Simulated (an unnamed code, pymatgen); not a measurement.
**What does TaTl3 look like in a diffractometer?**

Space group I4/mmm (no. 139), a = 4.4663 Å, c = 19.4237 Å.

```
site  atom    x    y       z
  4e    Tl    0    0  0.3748
  4d    Tl  1/2    0     1/4
  4c    Tl    0  1/2       0
  4e    Ta    0    0  0.1108
```

The structure is made up (other elements in a known structure type) and was relaxed with DFT (PBE) in that symmetry; it need not be stable.

Q: Which lines appear with neutrons of λ = 2.41 Å between 5° and 95°, and how strong are they (lines of intensity 0.1 or more; isotropic B of 0.75 Å² (Tl) and 1 Å² (Ta))?

| 2θ (°) | d (Å) | I | hkl |
| --- | --- | --- | --- |
| 14.255 | 9.7118 | 0.4 | 002 |
| 28.736 | 4.8559 | 0.4 | 004 |
| 32.143 | 4.3527 | 0.2 | 101 |
| 38.266 | 3.6764 | 1.4 | 103 |
| 43.706 | 3.2373 | 0.4 | 006 |
| 44.859 | 3.1582 | 0.2 | 110 |
| 47.309 | 3.0034 | 0.2 | 112 |
| 54.149 | 2.6475 | 100.0 | 114 |
| 59.511 | 2.4280 | 19.8 | 008 |
| 61.494 | 2.3570 | 2.0 | 107 |
| 64.422 | 2.2606 | 0.8 | 116 |
| 65.312 | 2.2332 | 37.7 | 200 |
| 72.871 | 2.0289 | 0.3 | 204 |
| 74.669 | 1.9869 | 0.1 | 211 |
| 76.687 | 1.9424 | 0.4 | 0 0 10 |
| 77.513 | 1.9249 | 0.7 | 118 |
| 78.298 | 1.9086 | 0.9 | 213 |
| 81.919 | 1.8382 | 0.6 | 206 |
| 93.491 | 1.6545 | 1.2 | 1 1 10 |
| 94.298 | 1.6436 | 42.7 | 208 |
| 94.414 | 1.6421 | 2.5 | 1 0 11 |

The strongest lines are 114 at 54.15°, 208 at 94.30° and 200 at 65.31°. These are simulated lines (pymatgen; kinematic powder neutron diffraction, constant wavelength, bound coherent scattering lengths of natural elements, Lorentz factor 1/(sin² θ cos θ), nuclear scattering alone).

Intensity goes as |F|² × multiplicity × Lorentz factor, with F = Σ b exp(−B s²) × Σ exp 2πi(hx + ky + lz) over the elements, s = sin θ/λ (b in fm):

| hkl | s (Å⁻¹) | Tl: b·T × phase sum | Ta: b·T × phase sum | abs F | m | L | I |
| --- | --- | --- | --- | --- | --- | --- | --- |
| 114 | 0.189 | 8.54 × (-12.00) | 6.67 × (-3.75) | 127.5 | 8 | 5.4 | 100.0 |
| 107 | 0.212 | 8.48 × (-2.85) | 6.61 × (0.64) | 19.9 | 8 | 4.5 | 2.0 |
| 204 | 0.246 | 8.39 × (4.00) | 6.50 × (-3.75) | 9.2 | 8 | 3.5 | 0.3 |

For 114, |F| is 99 % of what all atoms in phase would give; for 204 it is 7 %.

What the underlying runs cost (TaTl3), all on 4 threads of Intel Xeon at 2.60GHz (Ice Lake), shared host:

| program | run | level | atoms | k-mesh | cutoff | wall time |
| --- | --- | --- | --- | --- | --- | --- |
| pymatgen | neutron powder pattern | – | – | – | – | 1.5 s |
| unnamed code | cell relaxation | PBE | 8 | 9×9×9 | 420 eV | 56 s |

[Logs are printed without paths, hosts, clocks, repeated set-up lines and the standing remarks that a program may print on its own settings, such as how far it seeks lower states.]

[A formula made up here can match a known compound.]
